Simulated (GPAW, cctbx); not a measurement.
# Bonding in Sr2CuS2Br2 as X-rays see it

Aim: compute the bonding part of the density of Sr2CuS2Br2, find which reflections carry it, and see how it biases an ordinary refinement.

The start was made by putting kin elements into a known structure type; the compound need not exist, or be stable, in this form. All numbers below are calculated.

**1. Relax the structure**

The density hangs on the geometry, so cell and atoms are relaxed first, with the symmetry held. The cutoff is set higher than for the density because stress converges slowly with plane waves.

Settings: GPAW 26.7.0, PBE, 570 eV, 4×4×4 k-points, Fermi–Dirac width 0.05 eV, BFGS to 0.03 eV/Å.

```text
cell
1.0
     0.000000000   -4.256000000    0.000000000
     4.256000000    0.000000000    0.000000000
    -2.128000000    2.128000000    9.217000000
Sr Br Cu S
2 2 1 2
Direct
0.601700000 0.601700000 0.203400000
0.398300000 0.398300000 0.796600000
0.855300000 0.855300000 0.710600000
0.144700000 0.144700000 0.289400000
0.000000000 0.000000000 0.000000000
0.000000000 0.500000000 0.000000000
0.500000000 0.000000000 0.000000000
```

```console
$ OMP_NUM_THREADS=1 mpirun -n 4 gpaw python run.py > gpaw.log
```

```text
BFGS:    0      -26.591577        2.653920
BFGS:    1      -26.976344        2.378286
BFGS:    2      -28.082509        1.416859
BFGS:    3      -28.660948        0.635889
...
BFGS:   25      -29.171894        0.071115
BFGS:   26      -29.173395        0.043931
BFGS:   27      -29.173751        0.014513
cell  4.6391 4.6391 8.9894  104.95 104.95 90.00
volume 180.124 A^3, largest force 0.016 eV/A, largest stress 0.02 GPa
```

After 27 steps the volume has changed by +7.9 % and the energy by -2.582 eV; the largest stress left is 0.02 GPa. It took 19 min on 4 cores of Arm Neoverse V2 (shared host), peak memory 2.4 GiB.

Relaxed structure: I4/mmm (no. 139), a = 4.6391 Å, b = 4.6391 Å, c = 16.7390 Å, α = 90.00°, β = 90.00°, γ = 90.00°.

| atom | mult. | x | y | z |
| --- | --- | --- | --- | --- |
| Sr1 | 4 | 1/2 | 1/2 | 0.1194 |
| Br1 | 4 | 1/2 | 1/2 | 0.3118 |
| Cu1 | 2 | 0 | 0 | 0 |
| S1 | 4 | 1/2 | 0 | 0 |

**2. Density and charge transfer**

X-rays see the whole electron density, so the PAW density is rebuilt with its core regions. Subtracting spherical free atoms from the same code cancels the cores and leaves the deformation density Δρ, the part due to bonding.

Settings: PBE, 450 eV, 4×4×4 k-points, Fermi–Dirac width 0.05 eV; primitive cell of 7 atoms.

```console
$ OMP_NUM_THREADS=1 mpirun -n 4 gpaw python run.py > gpaw.log
```

```text
|iter:   1|       0s |  -31.588908 | +0.18 |       |
|iter:   2|       2s |  -30.463575 | -1.06 | -1.12 |
|iter:   3|       4s |  -29.116579 | -0.83 | -1.20 |
...
|iter:   8|      16s |  -29.087596c| -5.89 | -3.31 |
|iter:   9|      19s |  -29.087602c| -6.90 | -3.87 |
|iter:  10|      21s |  -29.087603c| -7.94c| -4.33c|
```

```text
gpts.py:43: UserWarning: Initial realspace grid (24,24,45) inconsistent with symmetries.
gpts.py:43: UserWarning: Initial realspace grid (24,24,45) inconsistent with symmetries.
gpts.py:43: UserWarning: Initial realspace grid (24,24,45) inconsistent with symmetries.
gpts.py:43: UserWarning: Initial realspace grid (24,24,45) inconsistent with symmetries.
gpts.py:70: UserWarning: Using symmetrized grid: (45,45,45).
gpts.py:70: UserWarning: Using symmetrized grid: (45,45,45).
gpts.py:70: UserWarning: Using symmetrized grid: (45,45,45).
gpts.py:70: UserWarning: Using symmetrized grid: (45,45,45).
grid (90, 90, 90)  electrons 207.000  moved by bonding 1.431 e
deformation density beyond 0.5 A of the nuclei: max 0.079, min -0.463 e/A^3
atom        x       y       z   Voronoi charge  moment
Sr1    0.6194  0.6194  0.2389      0.260       0.00
Sr2    0.3806  0.3806  0.7611      0.260       0.00
Br3    0.8118  0.8118  0.6237     -0.100       0.00
Br4    0.1882  0.1882  0.3763     -0.100       0.00
Cu5    0.0000  0.0000  0.0000      0.304       0.00
S 6    0.0000  0.5000  0.0000     -0.312       0.00
S 7    0.5000  0.0000  0.0000     -0.312       0.00
mean inner potential of superposed free atoms 14.532 V
total magnetic moment 0.000 muB
```

Deformation density in a plane through the shortest contact of the Cu atom at the origin, in 0.01 e/Å³ (clipped at ±99); x from -1.6 to 3.9 Å, y from 2.4 down to -2.4 Å:

```text
  0   3   7   2   .   .   5   6   2  -1  -2  -3  -2   1   5   7
  0   2   5   0   .   .   3   4   1  -1  -2  -2  -1   1   4   4
  0   1   2   1  -2  -1   2   2   0   0   0   0   0   0   1   2
  1   0   1   3   5   5   2   1   0   1   3   3   2   0   0   2
  2   1   0  -2  -7  -6  -1   0   2   2   6   7   3   2   1  -1
  0   4  -1  -7   .  -9  -8   1   4  -2  -2   .  -3   3   3  -6
 -2   5  -4 -52   .   . -28   2   5  -6   .   .  -8   3   4 -15
  0   4  -1  -7   .  -9  -8   1   4  -2  -2   .  -3   3   3  -6
  2   1   0  -2  -7  -6  -1   0   2   2   6   7   3   2   1  -1
  1   0   1   3   5   5   2   1   0   1   3   3   2   0   0   2
  0   1   2   1  -2  -1   2   2   0   0   0   0   0   0   1   2
  0   2   5   0   .   .   3   4   1  -1  -2  -2  -1   1   4   4
  0   3   7   2   .   .   5   6   2  -1  -2  -3  -2   1   5   7
```

Atoms in or within 0.15 Å of the plane: Cu (0.0, 0.0), S (2.3, 0.0), S (0.0, 2.3), S (0.0, -2.3) Å. Dots mark points within about 0.45 Å of a nucleus; large values next to them are atomic features.

S gains most (-0.31 e) and Cu loses most (+0.30 e), which isn't the order of electronegativity: valence and coordination count too, and Voronoi cells cut space at the midplane whatever the atoms' sizes. Such charges fall far short of formal ones, since overlapping free atoms already put density on their neighbours. Along the shortest contact from the Cu atom at the map's origin, Cu–S at 2.32 Å, Δρ is +0.05 e/Å³ at the midpoint and highest, +0.06, 1.27 Å from Cu (points within 0.5 Å of a nucleus left out): a modest build-up. At the midpoints of other shortest contacts it is +0.02 (Sr–S, 3.06 Å), 0.00 (Br–Cu, 3.15 Å), +0.01 (Sr–Br, 3.22 Å) and 0.00 (S–S, 3.28 Å) e/Å³. Point values carry grid noise of about 0.01 e/Å³. The run needed 10 iterations, 33 s.

**3. Structure factors**

The Fourier components of Δρ, added to those of the free atoms, give the static X-ray structure factors; the Mott–Bethe relation turns them into the Fourier components V of the potential that fast electrons feel.

```text
static structure factors of the conventional cell: F in electrons, V (Mott-Bethe) in volts
   h  k  l      d  |F| table  |F| free   |F| DFT   change   |V| free  |V| DFT  change %
   0  0  2  8.3695    30.755    30.748    31.115    0.366     1.817    1.490    -18.0
   1  0  1  4.4706     2.625     2.320     2.058   -0.262     0.625    0.558    -10.7
   0  0  4  4.1848    23.562    23.906    23.214   -0.693     0.502    0.657     30.7
   1  0  3  3.5672    21.096    21.004    20.171   -0.833     0.645    0.780     20.9
   1  1  0  3.2803   248.652   248.546   248.209   -0.337     5.128    5.174      0.9
   1  1  2  3.0541    74.013    74.334    75.737    1.403     2.478    2.311     -6.7
   0  0  6  2.7898   148.734   148.610   148.619    0.010     3.785    3.785     -0.0
   1  0  5  2.7147   254.863   254.643   254.588   -0.055     5.469    5.474      0.1
   1  1  4  2.5817   115.606   115.912   116.632    0.720     3.244    3.183     -1.9
   2  0  0  2.3196   314.344   314.110   314.174    0.063     6.838    6.834     -0.1
   2  0  2  2.2353    19.269    18.977    18.802   -0.175     0.878    0.889      1.3
   1  0  7  2.1255    57.214    57.536    57.829    0.294     1.155    1.138     -1.5
   1  1  6  2.1252    52.112    51.745    51.686   -0.058     0.407    0.411      0.8
   0  0  8  2.0924    89.497    89.151    88.691   -0.459     2.174    2.200      1.2
```

The largest X-ray change is +1.40 e on 112, 1.9 % of |F|. For electrons V goes as (Z − F)/g², so a change of F counts against Z − F, which is small at low angle and wherever the atoms' terms cancel: |V| of 004 moves by +30.7 % (0.50 to 0.66 V) against -2.9 % in |F|. The last three rows still change by up to 0.46 e; the table stops while the angles are still low. The tabulated Hartree–Fock atoms differ from the free DFT atoms by up to 0.37 e, so the choice of reference atom matters too.

**4. How cheap can the run be?**

Cutoff and k-mesh: one is changed at a time, to find what the result needs.

```csv
run,ΔF 112 (e),ΔF 103 (e),ΔF 114 (e),q(S) (e),moved (e),time
450 eV 4×4×4,+1.403,-0.833,+0.720,-0.312,1.431,33 s
250 eV 4×4×4,+1.401,-0.837,+0.714,-0.313,1.390,17 s
350 eV 4×4×4,+1.406,-0.837,+0.723,-0.314,1.427,23 s
750 eV 4×4×4,+1.403,-0.833,+0.722,-0.313,1.441,73 s
450 eV 2×2×2,+1.311,-0.680,+0.626,-0.281,1.356,21 s
450 eV 3×3×3,+1.380,-0.805,+0.699,-0.304,1.412,21 s
```

Within 0.03 e of the base on all three: 250 eV 4×4×4, 450 eV 3×3×3, 350 eV 4×4×4 and 750 eV 4×4×4. The largest error, 0.153 e, comes with 450 eV 2×2×2. Times are from shared hosts.

**5. What a spherical-atom refinement makes of it**

Routine crystallography fits spherical atoms. To see the bias, intensities are simulated from tabulated atoms plus the DFT change ΔF, so that bonding alone can misfit (11828 reflections of the full sphere, merged to the counts below, to 0.4 Å, 1 % proportional noise plus counting noise, assumed isotropic U as listed, Δρ smeared by the mean U) and refined with cctbx over different ranges.

```csv
range,data,R1,GooF,U Sr1 (true 0.0047),U Br1 (true 0.0048),U Cu1 (true 0.0052),U S1 (true 0.0063),largest shift (Å),"Δρ max, min (e/Å³)"
all data,926,0.0053,0.99,0.0047,0.0048,0.0052,0.0063,0.0000,"0.35, -0.55"
"low resolution, d > 0.84",123,0.0036,1.26,0.0047,0.0047,0.0052,0.0062,0.0002,"0.14, -0.19"
"high order, d < 0.75",759,0.0062,0.94,0.0047,0.0048,0.0052,0.0063,0.0000,"0.28, -0.40"
"occupancies free, d > 0.7",201,0.0037,1.14,0.0047,0.0048,0.0051,0.0063,0.0000,"0.23, -0.25"
```

With all data GooF is 0.99, so at this noise the bonding hardly shows; the top residual peak lies 0.83 Å from Cu and 2.32 Å from Br. No U is off by more than 3 s.u. at low resolution. With Sr1 held at 1 and the scale free, the other occupancies refine to Br1 1.002(0.001), Cu1 0.998(0.002) and S1 1.003(0.002), within three s.u. of full.

**6. Answer**

Bonding moves 1.43 e in the primitive cell of Sr2CuS2Br2 and changes the structure factors of the conventional cell in the table above by at most 1.40 e (112, 1.9 %), and among reflections above 2 % of the strongest by up to 4.0 % (103). The shortest bond, Cu–S, has Δρ = +0.05 e/Å³ at its midpoint. Within 0.03 e of the base on all three: 250 eV 4×4×4, 450 eV 3×3×3, 350 eV 4×4×4 and 750 eV 4×4×4. The largest error, 0.153 e, comes with 450 eV 2×2×2. With all data GooF is 0.99, so at this noise the bonding hardly shows. Limits: static density, frozen cores, no spin–orbit coupling; no Hubbard U on Cu.

[Outputs are excerpts: Python notices, other lines and further rows are left out; steps that failed or that the build refused (PBEsol, TPSS) are not shown.]

[Logs are printed without paths, hosts, clocks, repeated set-up lines and the standing remarks that a program may print on its own settings, such as how far it seeks lower states.]
